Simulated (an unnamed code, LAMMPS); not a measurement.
# Molecular dynamics of aqueous K+ and HSO4-, 6.0 mol of salt per kg of water at 300 K (173 atoms), part 2 of 2

Aim: follow aqueous K+ and HSO4-, 6.0 mol of salt per kg of water at 300 K (173 atoms) for a short time with forces from DFT, then look at structure and electrons in the last frame.

unnamed code; Kohn-Sham DFT, revPBE+D3(BJ), PAW (set soft_2), plane waves.

The cell: 66 O, 5 S, 97 H and 5 K. The network of contacts between molecules at the start is that of the classical potential that made the cell. The concentration wasn't checked against solubility and may exceed it. The density was typed from a rule of thumb and may lie off the real one at this temperature. Sampling is at Γ alone, for a cell whose shortest periodic width is 12 Å.

So far. Step 4 (Dynamics at 300 K): Over the second half of 110 fs the temperature averages 308 K with swings of 16 K r.m.s. From first frame to last H has the largest mean square displacement, 0.34 Å² at the end; the farthest move is 1.32 Å. The run spans 0.11 ps, too short for its means to be equilibrium values.

### Step 6. Single point at the last frame (continued)

Length of the force by element:

```tsv
element	coordination	atoms	mean length of the force (eV/Å)	spread	least	most
H	all	97	0.893	0.495	0.106	2.44
K	all	5	0.274	0.117	0.0806	0.442
O	all	66	1.30	0.646	0.277	3.23
S	all	5	2.33	0.934	1.22	3.44
```

Löwdin charges by element (they lack the spilled electrons, 0.042 e an atom on average):

```tsv
element	coordination	atoms	mean charge (e)	spread	least	most
H	all	97	0.390	0.012	0.363	0.430
K	all	5	0.843	0.0063	0.834	0.852
O	all	66	-0.713	0.0409	-0.823	-0.645
S	all	5	2.43	0.0155	2.40	2.45
```

States in the cell by windows of 1 eV, zero at the Fermi level; the larger projections on atomic orbitals stand beside the total:

```tsv
from (eV)	to (eV)	total	O p	H s	O s
-10	-9	5.0	2.4	0.5	1.1
-9	-8	4.6	2.9	0.9	0.3
-8	-7	40.4	27.1	10.3	1.3
-7	-6	60.5	41.4	14.1	2.3
-6	-5	23.4	16.0	2.2	2.8
-5	-4	32.0	24.8	2.7	3.6
-4	-3	54.7	46.0	2.7	4.5
-3	-2	47.3	43.2	0.7	1.6
-2	-1	81.9	80.0	0.4	0.3
-1	0	39.8	39.2	0.1	0.1
0	1	1.3	1.3	0.0	0.0
1	4	0.0	0.0	0.0	0.0
4	5	2.0	0.1	0.9	0.5
```

With fixed occupations the program's Fermi level is the highest filled level; weight inside the gap is the broadening of levels at its edges.

Between -26 and -10 eV lie 167 more states.

The levels nearest the highest filled one (over half full), pooled over k-points and spins:

```tsv
level less the highest filled one (eV)	occupation
-0.691	2
-0.65	2
-0.525	2
-0.516	2
-0.421	2
0	2
4.40	0
5.58	0
5.61	0
5.82	0
5.86	0
6.02	0
```

Electrostatic potential energy in the ac plane at fractional y = 0.196, with atoms of S and O and H and K within 0.2 Å of it. With pseudopotentials it is smooth inside the atoms' cores, unlike the true potential.

Ten even steps from '0' (-40 eV) to '9' (6 eV), each cell a mean:
```
8999999999999999996104999999999877
9999999999999999996104899999999999
9999999999999999987412589999999999
9999999999999988887301478999999999
9999999758999851587653003899999999
9999998406999863689885002899999999
9999998425999999999999767999999999
9999984568999999999999999999998789
9999986799999987899999999999984259
6899999999998710169999999999886577
0578999999999710168999999999999983
7777889999999987899999999999999998
8753368999999999999999999999999999
8610027999988899998999999999999999
6620037999976789973689999999999998
2576679999988868987899999999999995
7899999999999889999999999999999998
9999999999999999999988889999999757
9999999999999999999864468999963116
9999999999999999998610016899920048
8878999999998899998610026899962257
4201799999996545899864468999984101
2101799999999833899998899999972020
5778999999999988999889999999985101
```
Columns run along a (12.1 Å; values clipped at the 3rd and 97th percentile), rows up along c (12.1 Å). Atoms in or near the plane, at fractional coordinates: S at (0.95, 0.06), O at (0.07, 0.08), H at (0.95, 0.23), H at (0.00, 0.56), O at (0.68, 0.78), H at (0.45, 0.79), H at (0.24, 0.78), O at (0.45, 0.58), H at (0.43, 0.07), K at (0.64, 0.16).

Valence density in the ac plane at fractional y = 0.196, with atoms of S and O and H and K within 0.2 Å of it. It is the smooth field of the valence electrons, not physical close to the nuclei.

Ten steps, logarithmic in the rise over the least value, from '0' (0.0 e/Å³) to '9' (6.2 e/Å³), each cell a mean:
```
2221100000000000136897420000123443
0000000000000000136887521000011111
0000011100000011235676532100000000
0000011111000124444566664210000000
0000012453100257654457898520000000
0000024676310145542247998520000000
0000125787421012211124675310012221
1000135665311122210001222100135653
2111124432112356532000011101357874
4433211110013689963100011111346765
6655320000013589863100001101123345
4555421000001356542100000000000112
2455543200000122211111000000000001
3456664210012222123322100000000012
6666654210134554335432100000000135
8754432100124566433332100000000257
6532111000013454321111000000001245
3210000000001222100122210000123444
2100000000001110001356653101367874
2121100000122221002588875212589974
4565310000245542112578875201468764
6898631001356665211356652100245666
7898631000234565211222210000235545
5565310000012222124554210000235555
```
Columns run along a (12.1 Å), rows up along c (12.1 Å). Atoms in or near the plane, at fractional coordinates: S at (0.95, 0.06), O at (0.07, 0.08), H at (0.95, 0.23), H at (0.00, 0.56), O at (0.68, 0.78), H at (0.45, 0.79), H at (0.24, 0.78), O at (0.45, 0.58), H at (0.43, 0.07), K at (0.64, 0.16).

Mean Löwdin charges: H +0.39, K +0.84, O -0.71, S +2.43 e (they miss 1.3 % of the electrons, so they add up to more than the cell's charge). The largest share in the top eV of filled states is O p (99 % of the projected weight), and in the lowest eV of empty states H s (46 % of the projected weight).

Local excerpt of 10 atoms (numbers count through the whole input) about S2, which bears the longest force; x, y, z are measured from there.

```tsv
atom	x	y	z	distance (Å)	bonds	Löwdin charge (e)	Fx	Fy	Fz (eV/Å)
S2	0.00	0.00	0.00	0.00	4	2.45	-0.95	-0.38	3.28
O3	0.68	0.39	-1.18	1.42	2	-0.76	0.82	0.88	-3.00
O5	0.47	0.74	1.17	1.46	2	-0.78	-0.09	-0.35	0.16
O4	-1.50	0.00	-0.06	1.50	2	-0.82	-0.03	0.05	-0.64
O1	0.27	-1.58	0.19	1.62	3	-0.68	0.87	0.49	0.87
H6	1.25	-1.64	0.58	2.14	1	0.38	-0.35	-0.32	-0.39
H143	-2.16	-0.89	1.41	2.73	1	0.38	-0.98	-0.17	0.32
H59	-0.04	-2.04	2.24	3.03	1	0.41	0.31	-0.10	-0.76
H33	2.29	-0.01	-2.02	3.06	1	0.39	-0.67	0.12	-0.45
O100	2.74	-1.62	1.12	3.37	3	-0.70	0.53	0.32	1.02
```

The column of bonds counts only the pairs H-O within 1.21 Å, O-K within 3.15 Å, O-S within 2.09 Å; other neighbours, such as metal atoms beside each other in a compound, aren't counted, and periodic images can show an atom twice.

### Step 7. Summary of results

| Property | Result |
| --- | --- |
| mean temperature, second half | 307.6 K |
| temperature swing, second half | 16.47 K |
| free energy per atom | -296.8110 eV/atom |
| pressure | 0.5679 GPa |
| r.m.s. force component | 0.7244 eV/Å |
| gap (highest filled to lowest empty level) | 4.402 eV |
| wall time of the 3 DFT runs | 48 min |

In words: Over the second half of 110 fs the temperature averages 308 K with swings of 16 K r.m.s. The run spans 0.11 ps, too short for its means to be equilibrium values. The 46 water molecules hold 2.57 hydrogen bonds each to other water on average, with a mean O–O distance of 2.84 Å. The highest filled and lowest empty levels differ by 4.40 eV (at Γ alone); a semilocal functional tends to put such gaps too low. In a disordered cell it changes from sample to sample and from frame to frame.

Caveats: The pressure of a single frame lacks the kinetic term, about 0.42 GPa here.

Wall times in the study that this comes from, which may hold more runs than are used here (K5H97S5O66, 173 atoms), on shared hosts:

| program | run | level | k-mesh | cutoff | hardware | wall time |
| --- | --- | --- | --- | --- | --- | --- |
| unnamed code | SCF | revPBE+D3(BJ) | 1×1×1 | 420 eV | 4 threads of Arm Neoverse V1 | 20 s |
| unnamed code | dynamics of 220 steps | revPBE+D3(BJ) | 1×1×1 | 420 eV | 4 threads of Arm Neoverse V1 | 47 min |
| unnamed code | SCF and DOS | revPBE+D3(BJ) | 1×1×1 | 420 eV | 4 threads of Arm Neoverse V1 | 39 s |

[Logs are printed without paths, hosts, clocks, repeated set-up lines and the standing remarks that a program may print on its own settings, such as how far it seeks lower states.]

[Hosts, paths, dates, database ids (printed as entryN), source tags and the programs' standing remarks are cut or masked in the printed files.]
